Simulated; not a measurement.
# How cost and error scale: generalised stacking fault on (111) (glide set) of a Ge-Si solid solution (72 atoms) repeated

How do plane waves and support functions scale when generalised stacking fault on (111) (glide set) of a Ge-Si solid solution (72 atoms) is repeated?

Method: Kohn-Sham DFT, PBE, PAW (set soft_2), plane waves.

**1. The starting structure**

The cell holds 72 atoms: 51 Ge and 21 Si. Cell: a = 6.849 Å, b = 11.862 Å, c = 19.704 Å, α = 90.0°, β = 83.3°, γ = 90.0°. It derives from Ge and Si. Diamond-structure Ge lattice (a = 5.5919 Å, the value set for the mixture), cell with z along [111], 1 x 3 x 2 periods; the third cell vector is tilted by 0.333 of 1/2[11-2] and lengthened by 0.2 Å, so the cell holds one fault (glide set); displaced by a Gaussian of 0.01 Å; 21 of 72 Ge sites given to Si at random (lattice constant by Vegard's rule between Ge and Si).

Before any run, some limits are plain. The host structure and its lattice constant were typed by rule, without a check against the phase diagram.

**2. Plane waves, typed cell on a dense mesh**

The typed cell on a k-mesh is the yardstick: it samples like Γ on the cell repeated as often as the mesh has points along each axis. Its own convergence isn't tested.

File input.yaml:

```yaml
crystal:
  lattice:
    - [6.84865, 0.0, 0.0]
    - [0.0, 11.86221, 0.0]
    - [2.28286, 0.0, 19.57091]
  atoms:
    - { symbol: Ge, position: [0.49154, 0.16762, 0.0209] }
    - { symbol: Ge, position: [0.44994, 0.16677, 0.14499] }
    - { symbol: Ge, position: [0.77068, 0.16683, 0.18546] }
    - { symbol: Si, position: [0.72874, 0.16645, 0.30862] }
    - { symbol: Si, position: [0.99378, 0.00021, 0.02095] }
    - { symbol: Ge, position: [0.95191, 0.99899, 0.14373] }
    - { symbol: Si, position: [0.26931, 0.9999, 0.18511] }
    - { symbol: Ge, position: [0.22748, 0.00087, 0.31042] }
    - { symbol: Ge, position: [0.5496, 0.00085, 0.35052] }
    - { symbol: Si, position: [0.50766, 0.00022, 0.47445] }
    - { symbol: Si, position: [0.49338, 0.50021, 0.02067] }
    - { symbol: Si, position: [0.45471, 0.49971, 0.14401] }
    - { symbol: Ge, position: [0.77013, 0.50021, 0.18627] }
    - { symbol: Ge, position: [0.72915, 0.49976, 0.30857] }
    - { symbol: Si, position: [0.99338, 0.3347, 0.02084] }
    - { symbol: Ge, position: [0.95083, 0.33449, 0.14516] }
    - { symbol: Ge, position: [0.27116, 0.33224, 0.186] }
    - { symbol: Si, position: [0.22919, 0.33256, 0.30957] }
    - { symbol: Ge, position: [0.5498, 0.33365, 0.35017] }
    - { symbol: Si, position: [0.50733, 0.33388, 0.47416] }
    - { symbol: Ge, position: [0.04752, 0.16623, 0.35066] }
    - { symbol: Ge, position: [0.00682, 0.16713, 0.47498] }
    - { symbol: Si, position: [0.3279, 0.1674, 0.51569] }
    - { symbol: Si, position: [0.28961, 0.16727, 0.63986] }
    - { symbol: Ge, position: [0.60635, 0.16585, 0.68014] }
    - { symbol: Si, position: [0.56548, 0.16518, 0.80394] }
    - { symbol: Ge, position: [0.82726, 0.00054, 0.51573] }
    - { symbol: Ge, position: [0.78397, 0.0006, 0.63968] }
    - { symbol: Si, position: [0.10457, 0.99973, 0.68087] }
    - { symbol: Ge, position: [0.06623, 0.99954, 0.80449] }
    - { symbol: Ge, position: [0.38442, 0.00194, 0.84568] }
    - { symbol: Si, position: [0.34405, 0.99883, 0.96892] }
    - { symbol: Ge, position: [0.49285, 0.83278, 0.0208] }
    - { symbol: Si, position: [0.4531, 0.83254, 0.14464] }
    - { symbol: Ge, position: [0.77081, 0.83283, 0.18601] }
    - { symbol: Ge, position: [0.73245, 0.83216, 0.30854] }
    - { symbol: Ge, position: [0.9964, 0.66635, 0.02112] }
    - { symbol: Ge, position: [0.95238, 0.66772, 0.14416] }
    - { symbol: Ge, position: [0.27056, 0.6677, 0.18586] }
    - { symbol: Ge, position: [0.23161, 0.66774, 0.30956] }
    - { symbol: Ge, position: [0.54962, 0.66586, 0.35072] }
    - { symbol: Ge, position: [0.51077, 0.66727, 0.47475] }
    - { symbol: Ge, position: [0.04712, 0.50185, 0.35025] }
    - { symbol: Ge, position: [0.00565, 0.49947, 0.47455] }
    - { symbol: Ge, position: [0.33008, 0.50011, 0.51615] }
    - { symbol: Ge, position: [0.28396, 0.50034, 0.63859] }
    - { symbol: Ge, position: [0.60685, 0.49929, 0.68116] }
    - { symbol: Ge, position: [0.56479, 0.50134, 0.80385] }
    - { symbol: Si, position: [0.82819, 0.33334, 0.51632] }
    - { symbol: Si, position: [0.78717, 0.33322, 0.63928] }
    - { symbol: Ge, position: [0.10658, 0.33457, 0.67984] }
    - { symbol: Ge, position: [0.06267, 0.33329, 0.80468] }
    - { symbol: Ge, position: [0.38554, 0.33334, 0.84557] }
    - { symbol: Ge, position: [0.34237, 0.3334, 0.96947] }
    - { symbol: Ge, position: [0.88442, 0.16743, 0.8461] }
    - { symbol: Ge, position: [0.84545, 0.16669, 0.96899] }
    - { symbol: Ge, position: [0.04885, 0.83276, 0.34939] }
    - { symbol: Ge, position: [0.00695, 0.83322, 0.47452] }
    - { symbol: Ge, position: [0.32646, 0.83287, 0.51494] }
    - { symbol: Ge, position: [0.28481, 0.83405, 0.63959] }
    - { symbol: Ge, position: [0.60801, 0.83473, 0.68029] }
    - { symbol: Ge, position: [0.56556, 0.83299, 0.80497] }
    - { symbol: Ge, position: [0.82708, 0.66637, 0.51505] }
    - { symbol: Ge, position: [0.78659, 0.66774, 0.63969] }
    - { symbol: Ge, position: [0.10627, 0.66596, 0.68025] }
    - { symbol: Ge, position: [0.06592, 0.66689, 0.80435] }
    - { symbol: Ge, position: [0.38477, 0.66607, 0.84572] }
    - { symbol: Si, position: [0.3444, 0.66567, 0.96911] }
    - { symbol: Si, position: [0.88323, 0.4992, 0.8467] }
    - { symbol: Si, position: [0.84538, 0.50099, 0.96973] }
    - { symbol: Ge, position: [0.88568, 0.83368, 0.84522] }
    - { symbol: Si, position: [0.84289, 0.83374, 0.969] }
kpoints:
  mp_grid: { grid: [5, 3, 2] }
hamiltonian:
  xc: pbe
scf:
  occupations: { method: gaussian, width: 0.025 }
output:
  forces: true
  stress: true
  populations: true
  dos:
    method: { smearing: { sigma: 0.15 } }
    de: 0.1
    projected: { site_lists: { Ge: [Ge], Si: [Si] } }
  eigenvalues: true
```

Started as:

```bash
> dft run input.yaml --threads 4 --pin off --max-ram 15872MiB --backend cpu --events-out ev --progress --plain --runs-dir out
```

Numbers of over 12 decimals in the logs are rounded to 6 here.

The program printed:

```text
Engine: dft, aarch64-unknown-linux-gnu
Pseudopotentials: kind: paw
Pseudopotential: Ge, paw, valence charge 14, recommended cutoff 420 eV (normal), Ge.paw
Pseudopotential: Si, paw, valence charge 4, recommended cutoff 420 eV (normal), Si.paw
[... 5 lines on functional and potentials left out ...]
Crystal: 72 atoms, lattice volume = 1589.943 Å³
Basis set: ecut = 420 eV, 31097 PW (Γ), exchange–correlation on 96×160×270 points (8 copies of the dense FFT grid, shifted against one another)
Bands: 479, of which v1, the nominal top of the filled ones, is band 399 counted from 1 (398 counted from 0)
Symmetry: 1 space group operations
Space group: P1 (ITA 1), of the structure as read, at distance tolerance 1.2e-4 Å
k-points: 16 of 30 (time reversal used)
[... 5 lines on functional and potentials left out ...]
Initial density: superposition of atomic densities (neutral atoms: chi_scale 0, normalization atom), corrected by the library's trained network
Initial wavefunctions: pseudopotential atomic-orbital guess
Functional: x = pbe(κ = 0.804, μ = 0.219515), c = pbe(β = 0.066725)
SCF iter   1: F=—  HF=-232392.636119 eV  |F-HF|=—  |Δ(HF+E_count)|=         —  Δρ=1.50e-3  dr2=2.12e-1  ethr=1.77e-3  ⟨swp⟩=5.6  Hψ=27784  notcnv=0  defer=329
preconditioner: auto → Resta (q_TF=auto, 2.432 Å⁻¹)  ε∞=2.7  [insulator: Δε(μ)=0.232 eV  Ē_g=20.412 eV  σ=0.025 eV  W_gap=1.00  n_scr=394 (ndim 8)  ℏωp=26.3 eV  f_vac=0.028  D(μ)=0.00/eV (n_scr^D=0)  ε∞_Penn≈2.7]
SCF iter   2: F=—  HF=-232392.597127 eV  |F-HF|=—  |Δ(HF+E_count)|=   3.90e-2  Δρ=1.11e-3  dr2=1.53e-1  ethr=2.65e-5  ⟨swp⟩=2.0  Hψ=15211  notcnv=0  defer=1121
SCF iter   3: F=—  HF=-232392.582426 eV  |F-HF|=—  |Δ(HF+E_count)|=   1.47e-2  Δρ=6.49e-4  dr2=1.61e-2  ethr=1.91e-5  ⟨swp⟩=2.2  Hψ=7812  notcnv=0  defer=1121
SCF iter   4: F=—  HF=-232392.582847 eV  |F-HF|=—  |Δ(HF+E_count)|=   4.21e-4  Δρ=2.87e-4  dr2=2.83e-3  ethr=2.02e-6  ⟨swp⟩=2.0  Hψ=12920  notcnv=0  defer=1121
SCF iter   5: F=—  HF=-232392.582268 eV  |F-HF|=—  |Δ(HF+E_count)|=   5.79e-4  Δρ=1.40e-4  dr2=3.42e-4  ethr=3.54e-7  ⟨swp⟩=2.0  Hψ=12859  notcnv=0  defer=1121
SCF iter   6: F=—  HF=-232392.582519 eV  |F-HF|=—  |Δ(HF+E_count)|=   2.51e-4  Δρ=7.75e-5  dr2=4.06e-4  ethr=4.29e-8  ⟨swp⟩=2.0  Hψ=13015  notcnv=0  defer=1122
SCF iter   7: F=—  HF=-232392.582454 eV  |F-HF|=—  |Δ(HF+E_count)|=   6.46e-5  Δρ=3.41e-5  dr2=2.35e-5  ethr=4.29e-8  ⟨swp⟩=3.0  Hψ=12753  notcnv=0  defer=1122
SCF iter   8: F=—  HF=-232392.582462 eV  |F-HF|=—  |Δ(HF+E_count)|=   8.37e-6  Δρ=1.43e-5  dr2=5.09e-5  ethr=2.95e-9  ⟨swp⟩=2.0  Hψ=13976  notcnv=0  defer=1185
SCF iter   9: F=—  HF=-232392.582460 eV  |F-HF|=—  |Δ(HF+E_count)|=   2.62e-6  Δρ=8.21e-6  dr2=3.03e-6  ethr=2.95e-9  ⟨swp⟩=2.0  Hψ=7820  notcnv=0  defer=1185
SCF iter  10: F=—  HF=-232392.582460 eV  |F-HF|=—  |Δ(HF+E_count)|=   5.44e-8  Δρ=2.76e-6  dr2=9.76e-7  ethr=3.79e-10  ⟨swp⟩=2.0  Hψ=12863  notcnv=0  defer=1185
SCF iter  11: F=—  HF=-232392.582460 eV  |F-HF|=—  |Δ(HF+E_count)|=   3.84e-8  Δρ=1.32e-6  dr2=1.24e-7  ethr=1.22e-10  ⟨swp⟩=2.0  Hψ=7915  notcnv=0  defer=1185
SCF iter  12: F=-232392.582460 eV  HF=-232392.582460 eV  |F-HF|=1.43e-8  |Δ(HF+E_count)|=   3.77e-8  Δρ=5.22e-7  dr2=2.23e-8  ethr=1.25e-11  ⟨swp⟩=9.6  Hψ=32109  notcnv=0
SCF 1 converged in 12 iterations: F = -232392.582460 eV  dr2 = 2.23e-8
  greatest PAW one-centre occupation: 0.998 electrons in one spin orbital (limit 2), on the Ge atom at site 61 (counted from 0), in its partial waves of l = 2
SCF converged after 12 iterations
Free energy (F): -232392.582460 eV
Harris-Foulkes:  -232392.582460 eV  (|F-HF|=1.43e-8)
Internal energy: -232392.582460 eV  (E = F + TS)
E sigma→0 (E₀):  -232392.582460 eV
Entropy (-TS):   -0.000000 eV (-0.000 meV/atom)
Fermi energy:    8.213694 eV
--- Per-component energies (eV) ---
  E_band       = -7839.027922
  E_kinetic    = 6525.532571
  E_local      = -145958.388019  (includes V_loc(G=0)·N_el)
  E_nonlocal   = 21898.983977
  E_hartree    = 65001.429732
  E_xc         = -5010.689065
  E_vxc        = -4274.369740  (∫ρ·V_xc dr)
  E_paw        = -113791.627245  (= ΣΔE_a)
  E_vpaw       = -16033.671825  (= ΣTr[D̂ρ^β])
  E_aug_tail   = 0.015737  (compensation charges beyond the density's cutoff)
  E_ewald      = -61057.840148
  E_smearing   = -0.000000  (= −TS)
  E_closure    = 0.000000  (closes the sum)
  Σ components = -232392.582460   (vs F -232392.582460, Δ=0.00e0)
--- Forces (eV/Å), atoms counted from 1 ---
  atom   1  Ge    -0.07488955    -0.47674859    -1.46831127
  atom   2  Ge    -0.15122698    -0.51705939     0.00287484
  atom   3  Ge     0.05705505    -0.08162016     0.36778661
  atom   4  Si     0.05903212     0.06857986     0.08638393
  atom   5  Si     0.16248498    -0.36815502    -1.89965372
  atom   6  Ge     0.30996695     0.11096999    -0.15050071
  atom   7  Si     0.36950941    -0.41781414     0.07423872
  atom   8  Ge     0.13710155    -0.14238166    -0.79130306
  atom   9  Ge     0.24433890     0.15465119     0.27601334
  atom  10  Si    -0.20592296     0.36600355     0.10797599
  atom  11  Si     0.23882994     0.25225644    -1.27004976
  atom  12  Si    -0.31601266     0.05219328    -0.30049638
  atom  13  Ge    -0.29813474     0.16505078    -0.42206326
  atom  14  Ge    -0.02350496     0.04381921     0.18844429
[...]
atom  71  Ge    -0.00966607    -0.06027801     0.54027164
  atom  72  Si     0.30496527     0.24381629     1.59973915
  max |Σ_I F_I| component: 4.33e-6 eV/Å
--- Stress (GPa, compression-positive) ---
        2.271661      -0.023357       0.002487
       -0.023357       2.289257      -0.012278
        0.002487      -0.012278       1.929896
  P = ⅓ Tr σ = 2.1636 GPa (21.636 kbar)
--- Band table (eV; the first three rows and the last of 16) ---
  k-point 0: bands = ["-16.9990", "-16.9977", "-16.9949", "-16.9901", [... 463 levels ...], "12.0226", "12.0625", "12.0735", "12.0986", "12.1023", "12.1128", "12.1453", "12.1648", "12.2091", "12.2377", "12.3067", "12.3210"]
[...]
--- Löwdin populations: 72 sites ---
  site symbol       q [e]
     0     Ge     14.0044
     1     Ge     13.9826
     2     Ge     13.9835
[...]
71     Si      3.9456
  spilling = 0.002215 (of n_electrons = 798.000000)
```

Run time: 20 min. Hardware: 4 threads of Arm Neoverse V2, shared host; peak memory 9 GiB.

Reading the cycles: dr2 is the Hartree energy of the density residual (eV), the measure of convergence; HF is the Harris–Foulkes estimate of the energy, which meets the free energy F at convergence.

The program notes that it cut back its work space to fit the memory limit.

The run gave:

```yaml
free_energy: -232392.5825 eV
free_energy_per_atom: -3227.6748 eV/atom
scf_cycles: 12
pressure: 2.164 GPa
r_m_s_force_component: 0.4685 eV/Å
longest_force: 1.965 eV/Å
fermi_energy: 8.214 eV
spacing_of_highest_filled_and_lowest_empty_level: 0.1652 eV
spilling_of_the_projection: 0.002215
```

The r.m.s. force component of 0.47 eV/Å sets the scale for the differences below.

**3. Plane waves, 72 atoms**

The typed cell is solved at Γ alone, the coarsest sampling of the series.

input.yaml, the sections that differ from step 2:

```yaml
kpoints:
  mp_grid: { grid: [1, 1, 1] }
output:
  forces: true
# crystal, hamiltonian, scf: as in step 2
```

The program printed:

```text
[...]
Crystal: 72 atoms, lattice volume = 1589.943 Å³
Basis set: ecut = 420 eV, 31097 PW (Γ), exchange–correlation on 96×160×270 points (8 copies of the dense FFT grid, shifted against one another)
Bands: 471, of which v1, the nominal top of the filled ones, is band 399 counted from 1 (398 counted from 0)
Symmetry: 1 space group operations
[...]
k-points: 1
[...]
SCF iter   1: F=—  HF=-232385.945615 eV  |F-HF|=—  |Δ(HF+E_count)|=         —  Δρ=3.65e-3  dr2=4.25e-1  ethr=1.77e-3  ⟨swp⟩=6.0  Hψ=1720  notcnv=0
[...]
SCF iter   3: F=—  HF=-232385.855018 eV  |F-HF|=—  |Δ(HF+E_count)|=   1.32e-2  Δρ=1.20e-3  dr2=1.24e-1  ethr=2.70e-5  ⟨swp⟩=2.0  Hψ=496  notcnv=0  defer=54
automatic band count: iteration 3 solves 462 bands in place of 471: the levels show a gap, and the empty bands left out lie too high to hold charge; the band table lists the bands solved (type scf.n_extra_bands for more)
SCF iter   4: F=—  HF=-232385.846392 eV  |F-HF|=—  |Δ(HF+E_count)|=   8.63e-3  Δρ=3.76e-4  dr2=2.69e-3  ethr=1.55e-5  ⟨swp⟩=2.0  Hψ=492  notcnv=0  defer=54
SCF iter   5: F=—  HF=-232385.846461 eV  |F-HF|=—  |Δ(HF+E_count)|=   6.93e-5  Δρ=1.95e-4  dr2=5.94e-4  ethr=3.37e-7  ⟨swp⟩=2.0  Hψ=927  notcnv=0  defer=54
[...]
SCF iter  10: F=—  HF=-232385.847132 eV  |F-HF|=—  |Δ(HF+E_count)|=   8.04e-7  Δρ=2.66e-6  dr2=2.38e-7  ethr=2.38e-10  ⟨swp⟩=2.0  Hψ=550  notcnv=0  defer=54
SCF iter  11: F=-232385.847132 eV  HF=-232385.847132 eV  |F-HF|=3.80e-8  |Δ(HF+E_count)|=   1.30e-7  Δρ=1.07e-6  dr2=7.02e-8  ethr=1.25e-11  ⟨swp⟩=4.0  Hψ=1291  notcnv=0
SCF 1 converged in 11 iterations: F = -232385.847132 eV  dr2 = 7.02e-8
[...]
SCF converged after 11 iterations
Free energy (F): -232385.847132 eV
[...]
Internal energy: -232385.847132 eV  (E = F + TS)
E sigma→0 (E₀):  -232385.847132 eV
Entropy (-TS):   -0.000000 eV (-0.000 meV/atom)
Fermi energy:    8.237665 eV
[...]
Σ components = -232385.847132   (vs F -232385.847132, Δ=0.00e0)
--- Forces (eV/Å), atoms counted from 1 ---
  atom   1  Ge     0.13774789    -0.49081587    -1.31571057
  atom   2  Ge     0.17237494    -0.54636229    -0.12930980
  atom   3  Ge    -0.29372409    -0.11191248     0.55543238
  atom   4  Si     0.39997368     0.11193516    -0.05226183
[...]
atom  72  Si     0.07574887     0.23604042     1.46144601
  max |Σ_I F_I| component: 8.54e-6 eV/Å
```

Wall time 18 s (4 threads); peak memory 2.2 GiB.

The energy lies 93.5 meV/atom above the dense-mesh reference.

**4. Support functions, 72 atoms**

The typed cell is solved at Γ alone, now in support functions.

This step: Kohn-Sham DFT, PBE, PAW (set soft_2), localised support functions (medium).

Edit input.yaml of step 3 so:

```diff
@@ -13,2 +13,5 @@
   occupations: { method: gaussian, width: 0.025 }
+  eigensolver: { kind: { support_functions: { accuracy: medium } } }
+  mixing: { beta: 0.4 }
+  max_iter: 150
 output:
```

The program printed:

```text
Warning: scf.eigensolver.kind.support_functions: disabling space-group detection — the functions' gradient is summed over unrotated k-points, so no spatial operation reduces the k-mesh or symmetrises the density; time reversal is kept, so that k and −k are solved as one point where they differ and the mesh holds both, and exact exchange and, on two spinor components, a DFT+U term hold to it where the run has them: [...]
settings of this run that can trade accuracy for cost: scf.eigensolver.kind.support_functions [...]
[...]
Crystal: 72 atoms, lattice volume = 1589.943 Å³
Basis set: ecut = 420 eV, 31097 PW (Γ), exchange–correlation on 96×160×270 points (8 copies of the dense FFT grid, shifted against one another)
Bands: 479, of which v1, the nominal top of the filled ones, is band 399 counted from 1 (398 counted from 0)
Symmetry: 1 space group operations
k-points: 1
[...]
SCF iter   1: F=—  HF=-232374.822130 eV  |F-HF|=—  |Δ(HF+E_count)|=         —  Δρ=3.45e-2  dr2=1.95e1  ethr=1.00e-1
[...]
SCF iter  11: F=—  HF=-232385.920486 eV  |F-HF|=—  |Δ(HF+E_count)|=   1.82e-4  Δρ=2.23e-5  dr2=4.35e-6  ethr=1.10e-8  κ⁻¹=1.1e-6(r=7)
SCF iter  12: F=-232385.920723 eV  HF=-232385.920722 eV  |F-HF|=1.03e-6  |Δ(HF+E_count)|=   2.36e-4  Δρ=8.19e-6  dr2=1.10e-6  ethr=5.45e-10
SCF 1 converged in 12 iterations: F = -232385.923417 eV  dr2 = 1.10e-6
[...]
SCF converged after 12 iterations
Stability not checked: this state was not tested for a lower state beside it, because the mixer in use, unlike msr1, does not test its closes by its own steps (another_mixer; see scf.mixing.algorithm and scf.lower_state_search)
Free energy (F): -232385.923417 eV
[...]
Internal energy: -232385.923417 eV  (E = F + TS)
E sigma→0 (E₀):  -232385.923417 eV
Entropy (-TS):   -0.000000 eV (-0.000 meV/atom)
Fermi energy:    8.237475 eV
[...]
Σ components = -232385.923417   (vs F -232385.923417, Δ=0.00e0)
--- Forces (eV/Å), atoms counted from 1 ---
  atom   1  Ge     0.13762771    -0.49075011    -1.31561448
  atom   2  Ge     0.17238491    -0.54636231    -0.12930389
  atom   3  Ge    -0.29341043    -0.11190871     0.55554355
  atom   4  Si     0.40006022     0.11197734    -0.05196411
[...]
atom  72  Si     0.07573713     0.23615559     1.46126449
  max |Σ_I F_I| component: 5.11e-4 eV/Å
--- Band table (eV) ---
[...]
guard bands above this table: 69 of the run's 479 bands (output.publish_guard_bands: true publishes all)
[...]
```

Run time: 1.7 min. Hardware: 4 threads; peak memory 3.6 GiB; 6.6 min of CPU time.

The program notes that the band table was not solved further than the SCF left it and it switched symmetry off.

The energy lies 92.5 meV/atom above the dense-mesh reference, and 1.1 meV/atom below plane waves of the same size, an offset between the two bases that leaves the sampling error alike.

**5. Plane waves, 144 atoms**

The cell is repeated and solved at Γ in plane waves, whose cost grows towards the cube of the size.

This step: Kohn-Sham DFT, PBE, PAW (set soft_2), plane waves.

input.yaml, the sections that differ from step 4:

```yaml
crystal:
  lattice:
    - [6.84865, 0.0, 0.0]
    - [0.0, 11.86221, 0.0]
    - [2.28286, 0.0, 19.57091]
  atoms:
    [... the 72 atom lines of step 2 ...]
  supercell: [2, 1, 1]
scf:
  occupations: { method: gaussian, width: 0.025 }
# kpoints, hamiltonian, output: as in step 4
```

It took 96 s on 4 threads; peak memory 6.1 GiB; 6.3 min of CPU time.

The program repeats the typed cell 2×1×1 times, 144 atoms in all; totals in the log are those of the whole repeated cell, and force differences are taken after averaging over the copies of each atom.

It converged in 11 SCF cycles; the log is left out.

The energy lies 66.9 meV/atom above the dense-mesh reference.

(Part 1 of 2 ends here.)

[Logs are printed without paths, hosts, clocks, repeated set-up lines and the standing remarks that a program may print on its own settings, such as how far it seeks lower states.]

[Hosts, paths, dates, database ids (printed as entryN), source tags and the programs' standing remarks are cut or masked in the printed files.]
